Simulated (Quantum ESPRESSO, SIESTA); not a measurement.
## zincblende InP: electronic free energy of the static lattice less the lowest against volume, fitted and tested on a withheld row

System: zincblende InP, 1 In and 1 P in the cell, space group F-43m.

Method: Kohn-Sham DFT, PBEsol, GBRV 1.5 ultrasoft pseudopotentials, plane waves (Quantum ESPRESSO 7.5). Settings shared by all rows: setting pp gbrv-pbesol-1.5, setting xc PBEsol, setting ecut 45, setting ecutrho 270, setting stress on, setting alpha 0.7, setting mix plain, setting width 0.01, setting sym 1, setting ε 1.00e-8, setting k (7, 7, 7), 7×7×7 k-mesh.

Each row is one run; the cell is scaled evenly and the fractional positions agree within 0.0002.

Results; the value marked ? is withheld (times on 2 MPI ranks of Arm Neoverse N1, shared host):

```tsv
volume (Å³/atom)	electronic free energy of the static lattice less the lowest (meV/atom)	time
24.346	9.11	14 s
24.876	2.00	14 s
25.405	0.00	14 s
25.934	?	14 s
26.464	9.16	13 s
26.993	19.46	14 s
27.522	32.89	14 s
28.052	49.19	15 s
28.581	67.78	16 s
```

Fit the rows given and predict the electronic free energy of the static lattice less the lowest at volume = 25.934 Å³/atom.

**Law.** Energy against volume follows the Birch–Murnaghan form, which is a polynomial in the Eulerian strain: third order, a cubic in t = (V/26.464)^(−2/3) − 1. In symbols, E = c0 + c1 t + c2 t² + c3 t³, with electronic free energy of the static lattice less the lowest in meV/atom.

**Fit.** Least squares on 8 rows gives c0 = 9.2294, c1 = -639.027, c2 = 10881.1 and c3 = 4623.81.

```tsv
volume (Å³/atom)	t	computed	fit	computed − fit
24.346	0.057187	9.11	9.135	-0.025
24.876	0.042117	2.00	1.962	0.038
25.405	0.0276	0.00	-0.022	0.022
26.464	0	9.16	9.229	-0.069
26.993	-0.013108	19.46	19.465	-0.005
27.522	-0.025795	32.89	32.874	0.016
28.052	-0.038105	49.19	49.123	0.067
28.581	-0.050011	67.78	67.824	-0.044
```

The slope vanishes at t = 0.02883, so the minimum lies at V = 26.464 × (1 + t)^(−3/2) = 25.36 Å³/atom. There B = V d²E/dV² = (4/9)(1 + t)² (d²E/dt²) / V = 67.1 GPa.

**Prediction.** At volume = 25.934 Å³/atom, t = 0.013578, so the law predicts 2.570 meV/atom. The computed value is 2.60 meV/atom, 0.030 above the prediction. The row lies between fitted rows, so this is an interpolation. The miss is smaller than the rms residual of the fit, 0.042.

[Logs are printed without paths, hosts, clocks, repeated set-up lines and the standing remarks that a program may print on its own settings, such as how far it seeks lower states.]

[Hosts, paths, dates, database ids (printed as entryN), source tags and the programs' standing remarks are cut or masked in the printed files.]
